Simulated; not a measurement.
Computed results, one entry a study.

```json
{"subject": "Simulated STM of Pt(110)-(2x1)-Au surface alloy", "lattice_ang": [[3.92, 0.0, 0.0], [0.0, 5.5437, 0.0], [0.0, 0.0, 22.8437]], "atoms": [["Pt", 0.0, 0.0, 0.3721], ["Pt", 0.0, 0.5, 0.3721], ["Pt", 0.5, 0.25, 0.4328], ["Pt", 0.5, 0.75, 0.4328], ["Pt", 0.0, 0.0, 0.4926], ["Pt", 1.0, 0.5, 0.496], ["Pt", 0.5, 0.2515, 0.559], ["Pt", 0.5, 0.7485, 0.559], ["Pt", 0.0, 1.0, 0.6112], ["Au", 0.0, 0.5, 0.623]], "method": "plane-wave DFT, r2SCAN, built-in PAW; Tersoff-Hamann images (and 1 further level or step)", "program": "unnamed code", "settings_of_one_run": "cutoff 500 eV, 16×12×1 k-mesh, Fermi-Dirac occupations, smearing width 0.05 eV, surface Pt(110)-(2x1)-Au surface alloy, biases (-0.1, -0.5, -1, 0.1, 0.5, 1) V, heights (3, 5) Å", "cost": "4 runs, 16 min in all on 4 threads of Arm Neoverse V2, shared host (the runs of this entry)", "notes": "The program’s warnings: xc potential rough in thin density. Windows of 0.1 eV or less hold few states of the mesh, so their images are sensitive to sampling. The in-plane cell was held at the value typed in, not relaxed. Spin-orbit coupling is left out, which matters for the bands of elements this heavy.", "results": {"work_function": "5.27 eV", "filled_states_sample_bias_minus_0p1_v_setpoint_the_mean_density_at_3_a": "corrugation 0.35 Å, highest over Pt", "filled_states_sample_bias_minus_0p1_v_setpoint_the_mean_density_at_5_a": "corrugation 0.085 Å, highest over Au", "filled_states_sample_bias_minus_0p5_v_setpoint_the_mean_density_at_3_a": "corrugation 0.48 Å, highest over Au", "filled_states_sample_bias_minus_0p5_v_setpoint_the_mean_density_at_5_a": "corrugation 0.18 Å, highest over Au", "filled_states_sample_bias_minus_1_v_setpoint_the_mean_density_at_3_a": "corrugation 0.52 Å, highest over Au", "filled_states_sample_bias_minus_1_v_setpoint_the_mean_density_at_5_a": "corrugation 0.20 Å, highest over Au", "empty_states_sample_bias_plus_0p1_v_setpoint_the_mean_density_at_3_a": "corrugation 0.49 Å, highest over Pt", "empty_states_sample_bias_plus_0p1_v_setpoint_the_mean_density_at_5_a": "corrugation 0.16 Å, highest over Pt", "empty_states_sample_bias_plus_0p5_v_setpoint_the_mean_density_at_3_a": "corrugation 0.36 Å, highest over Pt", "empty_states_sample_bias_plus_0p5_v_setpoint_the_mean_density_at_5_a": "corrugation 0.10 Å, highest over Au", "empty_states_sample_bias_plus_1_v_setpoint_the_mean_density_at_3_a": "corrugation 0.34 Å, highest over Pt", "empty_states_sample_bias_plus_1_v_setpoint_the_mean_density_at_5_a": "corrugation 0.11 Å, highest over Pt"}}
```

[Logs are printed without paths, hosts, clocks, repeated set-up lines and the standing remarks that a program may print on its own settings, such as how far it seeks lower states.]

[Hosts, paths, dates, database ids (printed as entryN), source tags and the programs' standing remarks are cut or masked in the printed files.]
